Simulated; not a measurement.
# 2H-MoS2 bilayer (2H stacking) in a perpendicular field, part 2 of 4

Aim: how the 2H-MoS2 bilayer (2H stacking) screens a field along its normal, and what the field does to its bands. A positive field points along +c.

Plane-wave DFT, PBE-D3(BJ), built-in PAW (the session's first sound run).

So far. Step 2 (Relaxing the slab): The lattice constant a goes from 3.180 to 3.152 Å.

### Step 3. Single point, field 0

A sawtooth potential applies the field, turning back in the middle of the vacuum. With the dipole correction the typed value is the field outside the slab. The induced dipole is small, so the SCF threshold is tight.

The cell differs from the one that the last finished run ended in (c 42.850 → 27.195 Å).

Contents of input.yaml:

```yaml
crystal:
  lattice:
    - [3.1517588225, 0.0, 0.0]
    - [-1.5758794113, 2.7295032069, 0.0]
    - [0.0, 0.0, 27.1947968661]
  atoms:
    - { symbol: S, position: [0.3333333333, 0.6666666667, 0.3309456601] }
    - { symbol: Mo, position: [0.0, 0.0, 0.3885882501] }
    - { symbol: S, position: [0.3333333333, 0.6666666667, 0.4461746518] }
    - { symbol: S, position: [0.0, 0.0, 0.5538253482] }
    - { symbol: Mo, position: [0.3333333333, 0.6666666667, 0.6114117499] }
    - { symbol: S, position: [0.0, 0.0, 0.6690543399] }
kpoints:
  mp_grid: { grid: [18, 18, 1] }
  band_path:
    path: [[0, 0, 0], [0.5, 0, 0], [0.33333333, 0.33333333, 0], [0, 0, 0]]
    npoints: 16
hamiltonian:
  xc: pbe
  dispersion: d3bj
scf:
  occupations: { method: fermi_dirac, width: 0.02585 }
  convergence: { dr2_threshold: 1.0e-10 }
efield:
  axis: 3
  dipole_correction: true
  ramp_position: 0.97
  ramp_width: 0.06
  amplitude: 0
output:
  dos: { projected: true, e_range: [-6, 5] }
  bader: true
  write_potential: true
  write_density: true
  volumetric_format: npy
  elf: true
```

On the command line:

```bash
dft run input.yaml --threads 4 --pin off --max-ram 6144MiB --backend cpu --events-out ev --progress --plain --runs-dir out
```

Numbers of over 12 decimals in the logs are rounded to 6 here.

Output:

```text
[...]
Crystal: 6 atoms, lattice volume = 233.950 Å³
Basis set: ecut = 420 eV, 4531 PW (Γ)
Bands: 32, of which v1, the nominal top of the filled ones, is band 26 counted from 1 (25 counted from 0)
Symmetry: 6 space group operations
k-points: 37 of 324 (time reversal used)
[...]
SCF iter   1: F=—  HF=-13527.794294 eV  |F-HF|=—  |Δ(HF+E_count)|=         —  Δρ=4.03e-3  dr2=8.53e-2  ethr=1.77e-3  p=0.000 e·Å  D=5.36e-14 V/Å  ΔV_dip=-0.00 eV  dr2_dipole=1.29e-7  V_vac-E_F(+/−)=4.84/4.84 eV  ⟨swp⟩=10.2  Hψ=6660  notcnv=0
efield: sawtooth ramp at fractional position 0.9700 (set: `efield.ramp_position`, or a place that a band, a saddle search or an elastic batch's reference lends), width 0.0600; the density the first Hamiltonian is built on has a dipole p = 0.000 e·Å; the dipole correction subtracts the counter field D = 5.36e-14 V/Å, which shifts the + side's vacuum level by -0.00 eV against the − side's; the planar-averaged density in the ramp window peaks in size at 2.3e-5 e/Å³
[...]
SCF iter   2: F=—  HF=-13527.798836 eV  |F-HF|=—  |Δ(HF+E_count)|=   4.54e-3  Δρ=2.45e-3  dr2=2.93e-2  ethr=1.64e-4  p=-0.000 e·Å  D=-5.05e-5 V/Å  ΔV_dip=0.00 eV  dr2_dipole=1.86e-7  V_vac-E_F(+/−)=4.97/4.97 eV  ⟨swp⟩=3.2  Hψ=2064  notcnv=0  defer=49
[...]
SCF iter  12: F=-13527.801662 eV  HF=-13527.801662 eV  |F-HF|=8.00e-11  |Δ(HF+E_count)|=  1.82e-12  Δρ=5.83e-8  dr2=4.02e-11  ethr=1.00e-12  p=-0.000 e·Å  D=-1.91e-7 V/Å  ΔV_dip=0.00 eV  dr2_dipole=3.89e-12  V_vac-E_F(+/−)=4.84/4.84 eV  ⟨swp⟩=8.5  Hψ=3151  notcnv=0
SCF 1 converged in 12 iterations: F = -13527.801662 eV  dr2 = 4.02e-11
[...]
NSCF: frozen V_eff on 49 k-points
efield: sawtooth ramp at fractional position 0.9700 (kept from the solve that this one continues, or follows in the run), width 0.0600; the density the first Hamiltonian is built on has a dipole p = -0.000 e·Å; the dipole correction subtracts the counter field D = -1.91e-7 V/Å, which shifts the + side's vacuum level by +0.00 eV against the − side's; the planar-averaged density in the ramp window peaks in size at 2.9e-6 e/Å³
WARN: The output density's exchange-correlation potential varies sharply where the density is thin. Do not read a vacuum level from v_tot or v_xc, or from such a field of the output density. On a cell that repeats whose density bears no net charge and no dipole along the vacuum's axis use v_es (v_loc + v_h of the components); under efield.dipole_correction with no amplitude use v_es + v_field, which holds any externa [...]
SCF converged after 12 iterations
Free energy (F): -13527.801662 eV
[...]
Internal energy: -13527.801662 eV  (E = F + TS)
E sigma→0 (E₀):  -13527.801662 eV
Fermi energy:    2.552568 eV
Dipole field:    D = 0.000002 V/Å  (p = 0.000003 e·Å, saw-weighted, corrected)
Work function:   Φ+ = 4.8422 eV   Φ− = 4.8422 eV
Levels:          The Fermi level and band energies are counted from a zero that moves with the ramp; work functions are not
[...]
--- Band table (eV; the first three rows and the last of 37) ---
  k-point 0: bands = [... 22 lower, 0.0327, 0.1874, 1.2072, 1.9703, 4.2906, 4.2906, 4.3143, 4.3143, ... 2 higher]
  k-point 1: bands = [... 22 lower, 0.1041, 0.4359, 1.2031, 1.9051, 4.2349, 4.2442, 4.3532, 4.3934, ... 2 higher]
  k-point 2: bands = [... 22 lower, 0.2002, 0.6124, 1.1693, 1.6904, 4.0777, 4.1104, 4.1150, 4.2566, ... 2 higher]
  k-point 36: bands = [... 22 lower, -0.6755, -0.6755, 1.4127, 1.5125, 3.2553, 3.2553, 4.1845, 4.7739, ... 2 higher]
--- Bader charges: 6 sites ---
  site symbol  charge [e]  shift [e]
     0      S     -0.6142     0.0010
     1     Mo      1.2272     0.0020
     2      S     -0.6130     0.0010
     3      S     -0.6130     0.0010
     4     Mo      1.2272     0.0020
     5      S     -0.6142     0.0010
  estimated error of the sums over rays = 3.6e-4 e
```

Run time: 21 s. Hardware: 4 threads of Arm Neoverse V2, shared host; peak memory 0.67 GiB; 83 s of CPU time.

In the SCF lines HF is the Harris–Foulkes energy and dr2 the Hartree energy of the density residual, in eV; the loop may stop once dr2 is under the threshold and the program's other checks hold. Hψ counts applications of the Hamiltonian.

Numbers from this step:

* gap on the k-mesh: 1.211 eV
* dipole along the normal: 2.93e-6 e·Å
* gap along the path: 1.211 eV
* smallest direct gap along the path: 1.743 eV
* ionisation energy, upper face: 5.424 eV
* electron affinity, upper face: 4.213 eV
* gap, the smaller of path and mesh: 1.211 eV

Running mean over a fixed 2.7 Å (it still follows the layers) of the planar mean; the ramp of the sawtooth is left out. Table of electron's electrostatic potential energy less the Fermi level by z:

z (Å), electron's electrostatic potential energy less the Fermi level (eV) and a bar from the least value:
```
      3.5        4.8 ##############################
      4.0        4.8 ##############################
      4.5        4.8 ##############################
      5.0        4.8 ##############################
      5.5        4.8 ##############################
      6.0        4.8 ##############################
      6.5        4.7 ##############################
      7.0        4.0 #############################
      7.5        2.1 #########################
      8.0       -0.5 #####################
      8.5       -2.8 ################
      9.0       -6.1 ##########
      9.5      -10.3 ###
     10.0      -12.0 
     10.5      -11.9 
     11.0      -12.0 
     11.5      -11.1 ##
     12.0       -7.3 ########
     12.5       -3.7 ###############
     13.0       -1.8 ##################
     13.5       -1.1 ###################
     14.0       -1.4 ###################
     14.5       -2.8 ################
     15.0       -5.7 ###########
     15.5       -9.8 ####
     16.0      -12.0 
     16.5      -11.9 
     17.0      -12.0 
     17.5      -11.3 #
     18.0       -7.8 #######
     18.5       -3.9 ##############
     19.0       -1.4 ###################
     19.5        1.1 #######################
     20.0        3.4 ###########################
     20.5        4.5 #############################
     21.0        4.8 ##############################
     21.5        4.8 ##############################
     22.0        4.8 ##############################
     22.5        4.8 ##############################
     23.0        4.8 ##############################
     23.5        4.8 ##############################
     24.0        4.8 ##############################
```

The density of states has structure finer than the step of the table below, so its rows give means over 0.25 eV, whole bins alone (the curve runs from -6 to 1.53 eV). Peaks (eV: height): -4.980: 10.1, -4.760: 14.0, -4.180: 26.0, -3.110: 17.0, -2.910: 11.3, 1.200: 11.6, 1.280: 14.0.

Table of density of states by energy, zero at the Fermi level of the run, which the smearing sets inside the gap; means over each step:

| energy (eV) | density of states (states/eV a cell) |
| --- | --- |
| -5.75 | 1.99 |
| -5.50 | 1.51 |
| -5.25 | 4.25 |
| -5.00 | 6.67 |
| -4.75 | 6.16 |
| -4.50 | 4.89 |
| -4.25 | 8.88 |
| -4.00 | 4.93 |
| -3.75 | 3.10 |
| -3.50 | 3.45 |
| -3.25 | 3.75 |
| -3.00 | 9.61 |
| -2.75 | 5.83 |
| -2.50 | 4.66 |
| -2.25 | 4.16 |
| -2.00 | 4.82 |
| -1.75 | 5.96 |
| -1.50 | 4.32 |
| -1.25 | 1.86 |
| -1.00 | 0.430 |
| -0.75 | 0.316 |
| -0.50 | 0.0353 |
| -0.25 | 0 |
| 0.00 | 0 |
| 0.25 | 0 |
| 0.50 | 0.00538 |
| 0.75 | 2.33 |
| 1.00 | 4.68 |
| 1.25 | 9.18 |

Projected DOS per atom over height of the atomic layer and energy from the Fermi level. Layers: S Mo S S Mo S from below.

Ten even steps from '0' (0.00 states/eV) to '9' (2.86 states/eV), each cell a mean:
```
392293
161161
010010
000000
000000
000000
000000
000000
030030
161161
232232
313313
423324
434434
121121
121121
344443
322223
433334
223322
101101
211112
```
Columns: height of the atomic layer (Å) from 9 to 18.2 (not evenly spaced); rows upwards: energy from the Fermi level (eV) from -5.96 to 1.51.

Electronic bands along the path, in eV, zero at the Fermi level of the run, which the smearing sets inside the gap:

| point | band 23 | band 24 | band 25 | band 26 | band 27 | band 28 | band 29 | band 30 |
| --- | --- | --- | --- | --- | --- | --- | --- | --- |
| Γ | -2.52 | -2.37 | -1.35 | -0.58 | 1.74 | 1.74 | 1.76 | 1.76 |
| halfway | -2.61 | -2.25 | -1.88 | -1.80 | 0.94 | 1.26 | 1.34 | 1.39 |
| M | -2.06 | -1.93 | -1.78 | -1.71 | 1.26 | 1.29 | 1.70 | 1.86 |
| halfway | -3.15 | -2.88 | -1.44 | -1.34 | 1.12 | 1.19 | 1.96 | 2.08 |
| K | -3.23 | -3.23 | -1.14 | -1.04 | 0.70 | 0.70 | 1.63 | 2.22 |
| halfway | -2.18 | -2.09 | -1.89 | -1.88 | 0.63 | 1.05 | 1.39 | 1.54 |
| Γ | -2.52 | -2.37 | -1.35 | -0.58 | 1.74 | 1.74 | 1.76 | 1.76 |

ELF in the ca plane at fractional y = 0.667, with atoms of S and Mo within 0.2 Å of it. It is the smooth field of the valence electrons, not physical close to the nuclei.

Ten even steps from '0' (0.00) to '9' (0.94), each cell a mean:
```
00000000000000000012332233123321015788753224
00000000000000000012221133112210015788753235
00000000000000012467775222257775102577632222
00000000000000147899888422588899600234335763
00000000000001368997237522673289820012257576
00000000000001368997137622672179820012257566
00000000000000147999788522587799610134336774
00000000000000013578875222368876202566532322
```
Columns run along c (16.0 Å, from fractional 0.07 to 0.65 of the cell), rows up along a (3.2 Å). Atoms in or near the plane, at fractional coordinates: S at (0.33, 0.33), S at (0.45, 0.33), Mo at (0.61, 0.33).

Electrostatic potential energy in the ca plane at fractional y = 0.667, with atoms of S and Mo within 0.2 Å of it. With pseudopotentials it is smooth inside the atoms' cores, unlike the true potential.

Values in eV, 5 rows by 16 columns, each cell a mean:
```
  7   7   7   7   7   7   6   4  -8 -11   3   6   5  -5   0   1
  7   7   7   7   7   7   5  -3  -4  -5  -3   4   5  -1  -5  -8
  7   7   7   7   7   7  -3 -31  -6  -3 -30  -8   6   3 -28 -37
  7   7   7   7   7   7  -6 -33  -9  -4 -33 -12   6   3 -32 -41
  7   7   7   7   7   7   3 -13  -3  -3 -13   1   6   1 -13 -19
```
Columns run along c (16.0 Å, from fractional 0.07 to 0.65 of the cell; values clipped at the 3rd and 97th percentile), rows up along a (3.2 Å). Atoms in or near the plane, at fractional coordinates: S at (0.33, 0.33), S at (0.45, 0.33), Mo at (0.61, 0.33).

Valence density in the ca plane at fractional y = 0.667, with atoms of S and Mo within 0.2 Å of it. It is the smooth field of the valence electrons, not physical close to the nuclei.

Ten steps, logarithmic in the rise over the least value, from '0' (0.0 e/Å³) to '9' (6.4 e/Å³), each cell a mean:
```
00000000000000000012333455433321112344443334
00000000000000000012233455433221112344443334
00000000000000000124444444444432111334444544
00000000000000001245665433456654211223457886
00000000000000001356556433465565311122479997
00000000000000001356456433465465311122479998
00000000000000001345665433456654211123458986
00000000000000000134444444445443111234445554
```
Columns run along c (16.0 Å, from fractional 0.07 to 0.65 of the cell), rows up along a (3.2 Å). Atoms in or near the plane, at fractional coordinates: S at (0.33, 0.33), S at (0.45, 0.33), Mo at (0.61, 0.33).

The gap is 1.21 eV, with the valence edge 5.42 eV and the conduction edge 4.21 eV under the upper vacuum level.

### Step 4. Single point, field 0.03 V/Å

input.yaml: that of step 3 with these lines changed.

```diff
@@ -28,6 +28,4 @@
   ramp_width: 0.06
-  amplitude: 0
+  amplitude: 0.03
 output:
-  dos: { projected: true, e_range: [-6, 5] }
-  bader: true
   write_potential: true
@@ -35,2 +33 @@
   volumetric_format: npy
-  elf: true
```

Output:

```text
[...]
Crystal: 6 atoms, lattice volume = 233.950 Å³
Basis set: ecut = 420 eV, 4531 PW (Γ)
Bands: 32, of which v1, the nominal top of the filled ones, is band 26 counted from 1 (25 counted from 0)
Symmetry: 6 space group operations
k-points: 37 of 324 (time reversal used)
[...]
k-point 0: bands = [... 22 lower, 0.0376, 0.1874, 1.2071, 1.9705, 4.2852, 4.2852, 4.3195, 4.3195, ... 2 higher]
  k-point 1: bands = [... 22 lower, 0.1039, 0.4361, 1.2030, 1.9052, 4.2258, 4.2532, 4.3511, 4.3903, ... 2 higher]
  k-point 2: bands = [... 22 lower, 0.1999, 0.6126, 1.1692, 1.6907, 4.0747, 4.1017, 4.1258, 4.2574, ... 2 higher]
  k-point 36: bands = [... 22 lower, -0.6860, -0.6649, 1.4110, 1.5142, 3.2423, 3.2682, 4.1842, 4.7741, ... 2 higher]
[key lines of the parts left out:]
SCF converged after 15 iterations
Free energy (F): -13527.801883 eV
Fermi energy:    2.552411 eV
Dipole field:    D = 0.011379 V/Å  (p = 0.014712 e·Å, saw-weighted, corrected)
```

Elapsed: 15 s, on 4 threads; peak memory 0.64 GiB; 58 s of CPU time.

The dipole is 0.0147 e·Å, and the gap 1.211 eV.

### Step 5. Single point, field -0.03 V/Å

input.yaml: that of step 4 with these lines changed.

```diff
@@ -28,3 +28,3 @@
   ramp_width: 0.06
-  amplitude: 0.03
+  amplitude: -0.03
 output:
```

Output:

```text
[...]
Crystal: 6 atoms, lattice volume = 233.950 Å³
Basis set: ecut = 420 eV, 4531 PW (Γ)
Bands: 32, of which v1, the nominal top of the filled ones, is band 26 counted from 1 (25 counted from 0)
Symmetry: 6 space group operations
k-points: 37 of 324 (time reversal used)
[...]
k-point 0: bands = [... 22 lower, 0.0376, 0.1874, 1.2071, 1.9704, 4.2852, 4.2852, 4.3195, 4.3195, ... 2 higher]
  k-point 1: bands = [... 22 lower, 0.1039, 0.4361, 1.2030, 1.9052, 4.2257, 4.2532, 4.3511, 4.3903, ... 2 higher]
  k-point 2: bands = [... 22 lower, 0.1999, 0.6126, 1.1692, 1.6906, 4.0747, 4.1017, 4.1258, 4.2574, ... 2 higher]
  k-point 36: bands = [... 22 lower, -0.6861, -0.6649, 1.4110, 1.5142, 3.2423, 3.2682, 4.1842, 4.7741, ... 2 higher]
[key lines of the parts left out:]
SCF converged after 14 iterations
Free energy (F): -13527.801883 eV
Fermi energy:    2.552405 eV
Dipole field:    D = -0.011380 V/Å  (p = -0.014714 e·Å, saw-weighted, corrected)
```

It took 14 s on 4 threads; peak memory 0.65 GiB; 56 s of CPU time.

The dipole is -0.0147 e·Å, and the gap 1.211 eV.

### Step 6. Atoms held, field 0.15 V/Å

input.yaml: that of step 5 with these lines changed.

```diff
@@ -28,3 +28,3 @@
   ramp_width: 0.06
-  amplitude: -0.03
+  amplitude: 0.15
 output:
```

Output:

```text
[...]
Crystal: 6 atoms, lattice volume = 233.950 Å³
Basis set: ecut = 420 eV, 4531 PW (Γ)
Bands: 32, of which v1, the nominal top of the filled ones, is band 26 counted from 1 (25 counted from 0)
Symmetry: 6 space group operations
k-points: 37 of 324 (time reversal used)
[...]
k-point 0: bands = [... 22 lower, 0.0840, 0.1876, 1.2047, 1.9739, 4.2375, 4.2375, 4.3613, 4.3613, ... 2 higher]
  k-point 1: bands = [... 22 lower, 0.0988, 0.4410, 1.2010, 1.9089, 4.1732, 4.3001, 4.3162, 4.3521, ... 2 higher]
  k-point 2: bands = [... 22 lower, 0.1923, 0.6154, 1.1672, 1.6955, 4.0257, 4.0745, 4.1827, 4.2410, ... 2 higher]
  k-point 36: bands = [... 22 lower, -0.7267, -0.6215, 1.3801, 1.5437, 3.1898, 3.3193, 4.1765, 4.7802, ... 2 higher]
[key lines of the parts left out:]
SCF converged after 15 iterations
Free energy (F): -13527.807180 eV
Fermi energy:    2.548554 eV
Dipole field:    D = 0.056909 V/Å  (p = 0.073577 e·Å, saw-weighted, corrected)
```

Run time: 15 s. Hardware: 4 threads; peak memory 0.64 GiB.

The dipole is 0.0736 e·Å, and the gap 1.198 eV.

### Step 7. Single point, field 0.25 V/Å

input.yaml: that of step 6 with these lines changed.

```diff
@@ -28,3 +28,3 @@
   ramp_width: 0.06
-  amplitude: 0.15
+  amplitude: 0.25
 output:
```

Output:

```text
[...]
Crystal: 6 atoms, lattice volume = 233.950 Å³
Basis set: ecut = 420 eV, 4531 PW (Γ)
Bands: 32, of which v1, the nominal top of the filled ones, is band 26 counted from 1 (25 counted from 0)
Symmetry: 6 space group operations
k-points: 37 of 324 (time reversal used)
[...]
k-point 0: bands = [... 22 lower, 0.1254, 0.1879, 1.2004, 1.9802, 4.1937, 4.1937, 4.3825, 4.3825, ... 2 higher]
  k-point 1: bands = [... 22 lower, 0.0901, 0.4494, 1.1974, 1.9156, 4.1277, 4.2758, 4.2983, 4.3525, ... 2 higher]
  k-point 2: bands = [... 22 lower, 0.1788, 0.6201, 1.1638, 1.7044, 3.9748, 4.0474, 4.2064, 4.2309, ... 2 higher]
  k-point 36: bands = [... 22 lower, -0.7584, -0.5845, 1.3417, 1.5794, 3.1454, 3.3611, 4.1629, 4.7911, ... 2 higher]
[key lines of the parts left out:]
SCF converged after 16 iterations
Free energy (F): -13527.816991 eV
Fermi energy:    2.541209 eV
Dipole field:    D = 0.094867 V/Å  (p = 0.122652 e·Å, saw-weighted, corrected)
```

Elapsed: 15 s, on 4 threads; peak memory 0.64 GiB.

The dipole is 0.123 e·Å, and the gap 1.165 eV.

### Step 8. Single point, field -0.25 V/Å

input.yaml: that of step 7 with these lines changed.

```diff
@@ -28,4 +28,6 @@
   ramp_width: 0.06
-  amplitude: 0.25
+  amplitude: -0.25
 output:
+  dos: { projected: true, e_range: [-6, 5] }
+  bader: true
   write_potential: true
@@ -33 +35,2 @@
   volumetric_format: npy
+  elf: true
```

Output:

```text
[...]
Crystal: 6 atoms, lattice volume = 233.950 Å³
Basis set: ecut = 420 eV, 4531 PW (Γ)
Bands: 32, of which v1, the nominal top of the filled ones, is band 26 counted from 1 (25 counted from 0)
Symmetry: 6 space group operations
k-points: 37 of 324 (time reversal used)
[...]
k-point 36: bands = [... 22 lower, -0.7584, -0.5845, 1.3417, 1.5794, 3.1454, 3.3611, 4.1628, 4.7911, ... 2 higher]
--- Bader charges: 6 sites ---
  site symbol  charge [e]  shift [e]
     0      S     -0.6031     0.0010
     1     Mo      1.2273     0.0020
     2      S     -0.6190     0.0010
     3      S     -0.6069     0.0010
     4     Mo      1.2271     0.0020
     5      S     -0.6253     0.0010
  estimated error of the sums over rays = 3.6e-4 e
[key lines of the parts left out:]
SCF converged after 15 iterations
Free energy (F): -13527.816991 eV
Fermi energy:    2.541207 eV
Dipole field:    D = -0.094862 V/Å  (p = -0.122646 e·Å, saw-weighted, corrected)
```

Run time: 23 s. Hardware: 4 threads; peak memory 0.65 GiB; 89 s of CPU time.

The dipole is -0.123 e·Å, and the gap 1.165 eV.

(Continued in part 3 of 4.)

[Logs are printed without paths, hosts, clocks, repeated set-up lines and the standing remarks that a program may print on its own settings, such as how far it seeks lower states.]

[Hosts, paths, dates, database ids (printed as entryN), source tags and the programs' standing remarks are cut or masked in the printed files.]

[Maps of the electrostatic potential energy from the program leave out the sawtooth potential of an applied field or a dipole correction, so their vacuum need not be flat; planar profiles and work functions include it.]

[The density of states shown here was stored with 400 of the rows of the run's finer table, so its peaks can read low, often by over a quarter, or be missed, and its means over a window can be off by a tenth or more.]
